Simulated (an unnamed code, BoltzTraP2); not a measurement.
# NaLuSe2 (invented, CuAu-ordered zincblende type): band edges, effective masses and transport, part 2 of 4

Aim: where do the bands of NaLuSe2 (invented, CuAu-ordered zincblende type) have their extrema, how heavy are electrons and holes, and what Seebeck coefficient follows?

unnamed code; DFT PBEsol, scalar-relativistic, plane waves, PAW.

So far, gap on the ground-state mesh (eV): step 2 (a first look on a coarse mesh) 2.04; step 3 (relaxing cell and atoms) 2.69. The relaxed cell has a = 4.392, c = 6.602 Å (conventional setting).

## Step 4: Relaxation

Gaps and masses hang on the geometry, which is therefore relaxed at this level first.

Input file input.yaml:

```yaml
crystal:
  lattice:
    - [4.3919414861, 0.0, 0.0]
    - [0.0, 4.3919414861, 0.0]
    - [0.0, 0.0, 6.6020534667]
  atoms:
    - { symbol: Na, position: [0.0, 0.0, 0.0] }
    - { symbol: Lu, position: [0.5, 0.5, 0.5] }
    - { symbol: Se, position: [0.0, 0.5, 0.2747853033] }
    - { symbol: Se, position: [0.5, 0.0, 0.7252146967] }
kpoints:
  mp_grid: { grid: [6, 6, 4] }
hamiltonian:
  xc: pbesol
scf:
  occupations: { method: gaussian, width: 0.02 }
output:
  forces: true
  stress: true
  eigenvalues: true
  write_density: true
  write_potential: true
  elf: true
  volumetric_format: npy
relax:
  adjacent_minimum: "off"
  f_tol: 0.005
  max_steps: 80
  cell: { stress_tol: 0.05 }
```

Run with:

```sh
> dft run input.yaml --threads 2 --pin off --max-ram 5120MiB --backend cpu --events-out ev --progress --plain --runs-dir out
```

Numbers of over 12 decimals in the logs are rounded to 6 here.

The program printed:

```text
[...]
Crystal: 4 atoms, lattice volume = 127.348 Å³
Basis set: ecut = 420 eV, 2519 PW (Γ), exchange–correlation on 60×60×90 points (8 copies of the dense FFT grid, shifted against one another)
Bands: 40, of which v1, the nominal top of the filled ones, is band 33 counted from 1 (32 counted from 0)
Symmetry: 8 space group operations
[...]
k-points: 30 of 144 (time reversal used)
[...]
SCF iter   1: F=—  HF=-26941.190560 eV  |F-HF|=—  |Δ(HF+E_count)|=         —  Δρ=2.57e-3  dr2=1.31e-2  ethr=1.77e-3  ⟨swp⟩=6.3  Hψ=5151  notcnv=0
[...]
SCF iter   8: F=-26941.186253 eV  HF=-26941.186253 eV  |F-HF|=1.01e-8  |Δ(HF+E_count)|=   6.38e-7  Δρ=4.78e-6  dr2=2.19e-8  ethr=1.52e-10  ⟨swp⟩=16.9  Hψ=12909  notcnv=0
SCF 1 converged in 8 iterations: F = -26941.186253 eV  dr2 = 2.19e-8
  Residual-converged pass: ⟨swp⟩=1.0  Hψ=1320  notcnv=0  max |occ|·‖R‖ = 7.0e-9 eV (tolerance 1.0e-8 eV)  dr2=2.19e-8  dr2_onsite=1.65e-8  max |Δocc| = 0.0e0
[...]
relax step   1: F+E_penalty+E_count = -26941.18625318 eV  Δ(F+E_penalty+E_count) = +0.000e0 eV  max|allowed force component| = 1.262e-2 eV/Å  Δτ_max = 0.0000 Å  P = +0.046 GPa  Ω = 127.348 Å³  (8 SCF iters, dr2 threshold 1.00e-7 eV, accepted)
Crystal: 4 atoms, lattice volume = 127.412 Å³
Basis set: ecut = 420 eV, 2511 PW (Γ), exchange–correlation on 60×60×90 points (8 copies of the dense FFT grid, shifted against one another)
[...]
SCF iter   6: F=-26941.191216 eV  HF=-26941.191216 eV  |F-HF|=5.47e-8  |Δ(HF+E_count)|=   4.77e-7  Δρ=7.84e-6  dr2=9.81e-8  ethr=6.06e-10  ⟨swp⟩=15.1  Hψ=14105  notcnv=0
SCF 2 converged in 6 iterations: F = -26941.191216 eV  dr2 = 9.81e-8
[...]
relax step   2: F+E_penalty+E_count = -26941.19121618 eV  Δ(F+E_penalty+E_count) = -4.963e-3 eV  max|allowed force component| = 2.827e-2 eV/Å  Δτ_max = 0.0051 Å  P = -0.033 GPa  Ω = 127.412 Å³  energy of the carried Pulay correction = -7.931e-6 eV  (6 SCF iters, dr2 threshold 4.00e-7 eV, accepted)
Crystal: 4 atoms, lattice volume = 127.206 Å³
Basis set: ecut = 420 eV, 2495 PW (Γ), exchange–correlation on 60×60×90 points (8 copies of the dense FFT grid, shifted against one another)
[...]
SCF iter   7: F=-26941.195635 eV  HF=-26941.195635 eV  |F-HF|=4.66e-8  |Δ(HF+E_count)|=   4.02e-7  Δρ=6.33e-6  dr2=7.83e-8  ethr=2.94e-10  ⟨swp⟩=18.1  Hψ=16584  notcnv=0
SCF 3 converged in 7 iterations: F = -26941.195635 eV  dr2 = 7.83e-8
relax step   3: F+E_penalty+E_count = -26941.19563487 eV  Δ(F+E_penalty+E_count) = -4.419e-3 eV  max|allowed force component| = 3.419e-2 eV/Å  Δτ_max = 0.0095 Å  P = +0.132 GPa  Ω = 127.206 Å³  energy of the carried Pulay correction = +1.752e-5 eV  (7 SCF iters, dr2 threshold 1.94e-7 eV, accepted)
[...]
relax step   4: F+E_penalty+E_count = -26941.19621241 eV  Δ(F+E_penalty+E_count) = -5.775e-4 eV  max|allowed force component| = 5.711e-3 eV/Å  Δτ_max = 0.0039 Å  P = -0.017 GPa  Ω = 127.552 Å³  energy of the carried Pulay correction = -2.508e-5 eV  (7 SCF iters, dr2 threshold 7.93e-8 eV, accepted)
[...]
relax step   5: F+E_penalty+E_count = -26941.19622242 eV  Δ(F+E_penalty+E_count) = -1.001e-5 eV  max|allowed force component| = 4.848e-4 eV/Å  Δτ_max = 0.0007 Å  P = -0.000 GPa  Ω = 127.527 Å³  energy of the carried Pulay correction = -2.195e-5 eV  (6 SCF iters, dr2 threshold 2.04e-9 eV, accepted)
Basis set: ecut = 420 eV, 2495 PW (Γ), exchange–correlation on 60×60×96 points (8 copies of the dense FFT grid, shifted against one another)
[...]
SCF iter   9: F=-26941.196288 eV  HF=-26941.196288 eV  |F-HF|=3.64e-12  |Δ(HF+E_count)|=  1.24e-10  Δρ=5.93e-8  dr2=1.01e-11  ethr=1.00e-12  ⟨swp⟩=7.8  Hψ=7590  notcnv=0
SCF 6 converged in 9 iterations: F = -26941.196288 eV  dr2 = 1.01e-11
relax step   6: F+E_penalty+E_count = -26941.19628789 eV  Δ(F+E_penalty+E_count) = -6.547e-5 eV  max|allowed force component| = 5.255e-4 eV/Å  Δτ_max = 0.0000 Å  P = -0.000 GPa  Ω = 127.527 Å³  stress off target by 3.16e-3 GPa  SCF on the basis re-selected at this cell (its energy is not comparable with the rows above)  (9 SCF iters)
basis re-selected at this cell: Δ(F+E_penalty+E_count) = -6.547e-5 eV, ΔP = -0.000 GPa vs the last step (what re-selecting the basis moved, of the pressure what is left beyond the Pulay correction that the steps carried, after the strain that the cell walked since its last selection, with what the two solves' SCF thresholds leave and, on support functions, any second-order correction that the steps lacked; it is no measure of the basis error at this ecutwfc). The dense FFT grid was sized anew with the basis: this SCF ran on 30×30×48 points, the steps before it on 30×30×45, so part of this shift can come from that change (see relax.cell in the input reference). [rest of the remark cut]
SCF converged after 9 iterations
Free energy (F): -26941.196288 eV
[...]
Internal energy: -26941.196288 eV  (E = F + TS)
E sigma→0 (E₀):  -26941.196288 eV
Fermi energy:    5.848357 eV
[...]
--- Forces (eV/Å), atoms counted from 1 ---
  atom   1  Na     0.00000000    -0.00000000    -0.00000000
  atom   2  Lu     0.00000000    -0.00000000    -0.00000000
  atom   3  Se    -0.00000000     0.00000000    -0.00052545
  atom   4  Se    -0.00000000     0.00000000     0.00052545
  max |Σ_I F_I| component: 4.15e-16 eV/Å
--- Stress (GPa, compression-positive) ---
       -0.001615       0.000000       0.000000
        0.000000      -0.001615       0.000000
        0.000000       0.000000       0.003165
  P = ⅓ Tr σ = -0.0000 GPa (-0.000 kbar)
--- Band table (eV; the first three rows and the last of 30) ---
  k-point 0: bands = [... 29 lower, 3.4159, 3.4563, 4.4753, 4.4753, 7.1694, 8.1602, 8.1837, 9.0358, ... 3 higher]
  k-point 1: bands = [... 29 lower, 3.3981, 3.3981, 4.5016, 4.5016, 7.4811, 8.2768, 8.5096, 9.0386, ... 3 higher]
  k-point 2: bands = [... 29 lower, 3.3811, 3.3811, 4.5272, 4.5272, 7.7170, 8.6337, 9.0413, 9.2346, ... 3 higher]
  k-point 29: bands = [... 29 lower, 3.2257, 3.6533, 3.8389, 3.8389, 7.4696, 7.4696, 9.1133, 9.1514, ... 3 higher]
--- Relaxed structure (5 steps of the walk, 5 accepted, 1 SCFs on fresh bases) ---
[...]
cell:  # Å, volume = 127.5265 Å³
    - [4.314571, 0.0, 0]
    - [0.0, 4.314571, 0.0]
    - [0, 0.0, 6.850549]
  atoms:
    - { symbol: Na, position: [0, 0.0, -1.0263872615108464e-19] }
    - { symbol: Lu, position: [0.500000, 0.500000, 0.5] }
    - { symbol: Se, position: [0, 0.500000, 0.274964] }
    - { symbol: Se, position: [0.500000, 0.0, 0.725036] }
```

Wall time 83 s (2 threads of Arm Neoverse V1, shared host); peak memory 0.45 GiB; 2.6 min of CPU time.

The steps of the relaxation:

| step | energy less that of the first step (eV) | largest force component (eV/Å) | pressure (GPa) | volume (Å³) |
| --- | --- | --- | --- | --- |
| 1 | 0.0000 | 0.0126 | 0.05 | 127.35 |
| 2 | -0.0050 | 0.0283 | -0.03 | 127.41 |
| 3 | -0.0094 | 0.0342 | 0.13 | 127.21 |
| 4 | -0.0100 | 0.0057 | -0.02 | 127.55 |
| 5 | -0.0100 | 0.0005 | 0.00 | 127.53 |
| 6* | -0.0100 | 0.0005 | 0.00 | 127.53 |

Relaxation steps marked * repeat the geometry before them on a plane-wave basis chosen anew for their cell, so energy and pressure can jump there.

Forces are held to the 8 operations that the run works with; a distortion that breaks them can't arise in this run.

| conventional cell, symmetrised | before | after | change |
| --- | --- | --- | --- |
| a (Å) | 4.392 | 4.315 | -1.8 % |
| b (Å) | 4.392 | 4.315 | -1.8 % |
| c (Å) | 6.602 | 6.851 | +3.8 % |
| volume (Å³/atom) | 31.84 | 31.88 | +0.1 % |

Final coordinates:

```cif
data_structure
_symmetry_space_group_name_H-M 'P 1'
_symmetry_Int_Tables_number 1
_cell_length_a 4.3146
_cell_length_b 4.3146
_cell_length_c 6.8505
_cell_angle_alpha 90.000
_cell_angle_beta 90.000
_cell_angle_gamma 90.000
_cell_volume 127.53
loop_
_atom_site_label
_atom_site_type_symbol
_atom_site_fract_x
_atom_site_fract_y
_atom_site_fract_z
_atom_site_occupancy
Na1 Na 0.00000 0.00000 0.00000 1
Lu2 Lu 0.50000 0.50000 0.50000 1
Se3 Se 0.00000 0.50000 0.27496 1
Se4 Se 0.50000 0.00000 0.72504 1
```

Numbers from this step:

```yaml
free_energy: -26941.1963 eV
pressure: -2.15e-5 GPa
energy_per_atom: -6735.2991 eV
volume_per_atom: 31.88 Å³
gap_on_the_ground_state_mesh: 2.642 eV
direct_gap_on_the_ground_state_mesh: 2.694 eV
```

Electrostatic potential energy in the ac plane at fractional y = 0.000, with atoms of Na and Se within 0.2 Å of it. With pseudopotentials it is smooth inside the atoms' cores, unlike the true potential.

Values in eV, 22 rows by 14 columns, each cell a mean:
```
-25 -24  -7   4   7   8   9   9   9   8   6   2 -15 -25
-18 -12   0   5   7   7   7   7   7   7   7   4  -4 -15
  1   3   5   7   6   3  -1  -3   0   5   7   6   4   2
  6   7   7   6   2  -9 -13 -12 -12  -5   4   7   7   7
  9   9   8   5  -5 -13  -7  -4  -9 -12   0   7   8   9
 10  10   9   4  -9  -9  -1   1  -3 -13  -4   7   9  10
 10  10   9   5  -8 -11  -3  -1  -5 -13  -2   7  10  10
 11  10  10   7  -1 -12 -12 -10 -13  -9   3   9  10  11
 11  11  10   9   6  -2  -8 -10  -7   2   7   9  10  11
 11  11  10  10   9   7   5   4   5   7   9  10  11  11
 11  11  10  10   9   9   8   8   8   9  10  10  10  11
 11  11  10  10   9   9   9   9   9   9  10  10  10  11
 11  11  10  10   9   9   9   9   9   9  10  10  10  11
 11  11  10  10  10   9   9   9   9   9  10  10  10  11
 11  10  10  10  10   9   9   9   9   9  10  10  10  10
 10  10  10  10  10   9   9   9   9   9  10  10  10  10
  9   9   9   9   9   9   9   9   9   9   9   9   9   9
  7   8   8   9   9   9   9   9   9   9   9   8   8   7
  3   4   6   7   8   9   9   9   9   9   8   7   5   4
-11  -4   3   6   8   9   9   9   9   8   7   5   0  -7
-24 -22  -5   4   7   8   9   9   9   8   6   2 -12 -24
-25 -24 -11   3   7   8   9   9   9   8   6   0 -19 -25
```
Columns run along a (4.3 Å; values clipped at the 3rd and 97th percentile), rows up along c (6.9 Å). Atoms in or near the plane, at fractional coordinates: Na at (0.00, 0.00), Se at (0.50, 0.73).

ELF in the ac plane at fractional y = 0.000, with atoms of Na and Se within 0.2 Å of it. It is the smooth field of the valence electrons, not physical close to the nuclei.

Ten even steps from '0' (0.01) to '9' (0.83), each cell a mean:
```
46501577730166
65204899972036
21048999997201
00389999999610
01699965799941
02799731489951
02799742589851
01689977899841
01478999998630
00257899887410
00025678764100
00012455431000
00000112110000
00000000000000
00000000000000
00000000000000
00000000000000
00000000000000
10000000000000
54100000000025
56500000000266
25610133200274
```
Columns run along a (4.3 Å), rows up along c (6.9 Å). Atoms in or near the plane, at fractional coordinates: Na at (0.00, 0.00), Se at (0.50, 0.73).

Valence density in the ac plane at fractional y = 0.000, with atoms of Na and Se within 0.2 Å of it. It is the smooth field of the valence electrons, not physical close to the nuclei.

Ten steps, logarithmic in the rise over the least value, from '0' (0 e/Å³) to '9' (36 e/Å³), each cell a mean:
```
76200000000047
53100001000024
10001111110000
00001234321000
00012467631000
00012589842100
00012589731100
00011355421000
00001122211000
00000111110000
00000000000000
00000000000000
00000000000000
00000000000000
00000000000000
00000000000000
00000000000000
00000000000000
00000000000000
32000000000012
75200000000036
87300000000157
```
Columns run along a (4.3 Å), rows up along c (6.9 Å). Atoms in or near the plane, at fractional coordinates: Na at (0.00, 0.00), Se at (0.50, 0.73).

## Step 5: Tighter thresholds

The runs that follow take small differences, which need a base closer to rest than an ordinary relaxation gives.

Input file input.yaml:

```yaml
crystal:
  lattice:
    - [4.3145705579, 0.0, 0.0]
    - [0.0, 4.3145705579, 0.0]
    - [0.0, 0.0, 6.8505485307]
  atoms:
    - { symbol: Na, position: [0.0, 0.0, 0.0] }
    - { symbol: Lu, position: [0.5, 0.5, 0.5] }
    - { symbol: Se, position: [0.0, 0.5, 0.2749639394] }
    - { symbol: Se, position: [0.5, 0.0, 0.7250360606] }
kpoints:
  mp_grid: { grid: [6, 6, 4] }
hamiltonian:
  xc: pbesol
scf:
  occupations: { method: fixed }
output:
  forces: true
  stress: true
  eigenvalues: true
relax:
  adjacent_minimum: "off"
  f_tol: 0.001
  max_steps: 60
  cell: { stress_tol: 0.01 }
```

The program printed:

```text
[...]
Crystal: 4 atoms, lattice volume = 127.527 Å³
Basis set: ecut = 420 eV, 2495 PW (Γ), exchange–correlation on 60×60×96 points (8 copies of the dense FFT grid, shifted against one another)
Bands: 40, of which v1, the nominal top of the filled ones, is band 33 counted from 1 (32 counted from 0)
Symmetry: 8 space group operations
[...]
k-points: 30 of 144 (time reversal used)
[...]
--- Relaxed structure (1 steps of the walk, 1 accepted, 1 SCFs on fresh bases) ---
[...]
cell:  # Å, volume = 127.5265 Å³
    - [4.3145705579, 0.0, 0.0]
    - [0.0, 4.3145705579, 0.0]
    - [0.0, 0.0, 6.8505485307]
  atoms:
    - { symbol: Na, position: [0.0, 0.0, 0.0] }
    - { symbol: Lu, position: [0.5, 0.5, 0.500000] }
    - { symbol: Se, position: [0.0, 0.5, 0.274964] }
    - { symbol: Se, position: [0.5, 0.0, 0.725036] }
[key lines of the parts left out:]
SCF converged after 10 iterations
Free energy (F): -26941.196288 eV
Fermi energy:    4.527195 eV
P = ⅓ Tr σ = -0.0000 GPa (-0.000 kbar)
```

Wall time 28 s (2 threads); peak memory 0.44 GiB; 52 s of CPU time.

Little changed from the start: no atom moved by 0.005 Å and no cell edge by 0.1 %.

This step gave:

| Item | Value |
| --- | --- |
| pressure | -1.95e-5 GPa |

## Step 6: Band mesh and path

A mesh of 14×14×8 points at fixed density shows where the extrema lie and feeds the interpolation.

input.yaml, the sections that differ from step 5:

```yaml
kpoints:
  mp_grid: { grid: [6, 6, 4] }
  band_path:
    path:
      - [[0.0, 0.0, 0.0], [0.0, 0.5, 0.0], [0.5, 0.5, 0.0], [0.0, 0.0, 0.0], [0.0, 0.0, 0.5], [0.0, 0.5, 0.5], [0.5, 0.5, 0.5], [0.0, 0.0, 0.5]]
      - [[0.0, 0.5, 0.0], [0.0, 0.5, 0.5]]
      - [[0.5, 0.5, 0.0], [0.5, 0.5, 0.5]]
    npoints: 8
scf:
  occupations: { method: gaussian, width: 0.01 }
  n_extra_bands: 10
output:
  eigenvalues: true
  boltztrap: { nscf_kmesh: [14, 14, 8] }
checkpoint:
  read: start.run
  write: ck
  compress: false
  write_wavefunctions: false
  write_every: 100000
# crystal, hamiltonian: as in step 5
# relax: removed
```

The program printed:

```text
Warning: checkpoint.read: basis.xc_grid differs: saved 2, current 1 (points along each axis for each point of the dense box; where the key is left out runs that use forces, runs that use the stress, dielectric runs by a finite field, finite-displacement phonons, runs of phonons.displacement_patterns under a GGA or a meta-GGA, phonons by method: dfpt, dielectric runs by the response, runs on support functions, runs on [...]
[...]
Crystal: 4 atoms, lattice volume = 127.527 Å³
Basis set: ecut = 420 eV, 2495 PW (Γ)
Bands: 43, of which v1, the nominal top of the filled ones, is band 33 counted from 1 (32 counted from 0)
Symmetry: 8 space group operations
[...]
k-points: 30 of 144 (time reversal used)
[...]
SCF iter   1: F=—  HF=-26941.196289 eV  |F-HF|=—  |Δ(HF+E_count)|=         —  Δρ=8.76e-7  dr2=7.65e-10  ethr=7.69e-8  ⟨swp⟩=4.1  Hψ=10846  notcnv=0
eigensolver tolerance schedule: the retry pair's looser diagonalisation over-reported the residual by 66346.89 of it (diagonalisation noise at an unbounded share of the residual, at the tolerance the schedule requests for it); recorded, not acted on — ethr = c·dr2/N_el stays at c = 1.0e-1
[...]
SCF iter   2: F=-26941.196289 eV  HF=-26941.196289 eV  |F-HF|=2.18e-11  |Δ(HF+E_count)|=   2.70e-8  Δρ=4.21e-7  dr2=2.53e-10  ethr=1.16e-12  ⟨swp⟩=8.8  Hψ=7280  notcnv=0
SCF 1 converged in 2 iterations: F = -26941.196289 eV  dr2 = 2.53e-10
[...]
NSCF: frozen V_eff on 75 k-points
[...]
SCF converged after 2 iterations
Free energy (F): -26941.196289 eV
[...]
Internal energy: -26941.196289 eV  (E = F + TS)
E sigma→0 (E₀):  -26941.196289 eV
Fermi energy:    5.848349 eV
[...]
--- Band table (eV; the first three rows and the last of 30) ---
  k-point 0: bands = [... 29 lower, 3.4159, 3.4563, 4.4753, 4.4753, 7.1695, 8.1602, 8.1837, 9.0358, ... 6 higher]
  k-point 1: bands = [... 29 lower, 3.3981, 3.3981, 4.5016, 4.5016, 7.4812, 8.2768, 8.5096, 9.0386, ... 6 higher]
  k-point 2: bands = [... 29 lower, 3.3811, 3.3811, 4.5272, 4.5272, 7.7171, 8.6337, 9.0413, 9.2346, ... 6 higher]
  k-point 29: bands = [... 29 lower, 3.2257, 3.6533, 3.8389, 3.8389, 7.4696, 7.4696, 9.1133, 9.1514, ... 6 higher]
```

Elapsed: 90 s, on 2 threads; peak memory 0.7 GiB; 2.3 min of CPU time.

Electronic bands along the path, in eV, zero at the Fermi level of the run; v1 is the highest filled band, c1 the lowest empty one:

| point | v4 | v3 | v2 | v1 | c1 | c2 | c3 | c4 |
| --- | --- | --- | --- | --- | --- | --- | --- | --- |
| Γ | -2.43 | -2.39 | -1.37 | -1.37 | 1.32 | 2.31 | 2.33 | 3.19 |
| halfway | -2.41 | -2.36 | -2.13 | -1.40 | 2.24 | 2.61 | 2.83 | 3.13 |
| X | -2.81 | -2.29 | -2.22 | -1.43 | 2.72 | 3.01 | 3.28 | 3.33 |
| halfway | -2.45 | -2.35 | -2.10 | -1.78 | 1.87 | 2.09 | 3.09 | 3.20 |
| M | -2.36 | -1.97 | -1.97 | -1.82 | 1.43 | 1.43 | 2.73 | 2.99 |
| halfway | -2.54 | -2.41 | -2.19 | -1.74 | 2.08 | 2.21 | 3.10 | 3.75 |
| Γ | -2.43 | -2.39 | -1.37 | -1.37 | 1.32 | 2.31 | 2.33 | 3.19 |
| halfway | -2.45 | -2.45 | -1.35 | -1.35 | 1.63 | 2.43 | 2.66 | 3.19 |
| Z | -2.47 | -2.47 | -1.32 | -1.32 | 1.87 | 2.79 | 3.19 | 3.39 |
| halfway | -2.54 | -2.39 | -1.87 | -1.37 | 2.37 | 3.01 | 3.15 | 3.50 |
| R | -2.48 | -2.30 | -1.85 | -1.43 | 2.81 | 3.09 | 3.20 | 3.38 |
| halfway | -2.61 | -2.24 | -2.15 | -1.76 | 2.14 | 2.22 | 3.02 | 3.51 |
| A | -2.62 | -2.19 | -2.01 | -2.01 | 1.62 | 1.62 | 3.27 | 3.30 |
| halfway | -2.57 | -2.45 | -2.15 | -1.65 | 2.33 | 2.43 | 2.99 | 4.15 |
| Z | -2.47 | -2.47 | -1.32 | -1.32 | 1.87 | 2.79 | 3.19 | 3.39 |
| jump to X | -2.81 | -2.29 | -2.22 | -1.43 | 2.72 | 3.01 | 3.28 | 3.33 |
| halfway | -2.62 | -2.29 | -2.02 | -1.43 | 2.77 | 3.14 | 3.23 | 3.24 |
| R | -2.48 | -2.30 | -1.85 | -1.43 | 2.81 | 3.09 | 3.20 | 3.38 |
| jump to M | -2.36 | -1.97 | -1.97 | -1.82 | 1.43 | 1.43 | 2.73 | 2.99 |
| halfway | -2.48 | -2.00 | -1.99 | -1.99 | 1.52 | 1.52 | 3.05 | 3.07 |
| A | -2.62 | -2.19 | -2.01 | -2.01 | 1.62 | 1.62 | 3.27 | 3.30 |

The path shows an indirect gap of 2.64 eV (valence top at Z, conduction bottom at Γ). The least direct gap is 2.69 eV.

[end of part 2 of 4]

[Launcher and loader lines and one remark on files are left out of these logs.]

[Logs are printed without paths, hosts, clocks, repeated set-up lines and the standing remarks that a program may print on its own settings, such as how far it seeks lower states.]

[Hosts, paths, dates, database ids (printed as entryN), source tags and the programs' standing remarks are cut or masked in the printed files.]
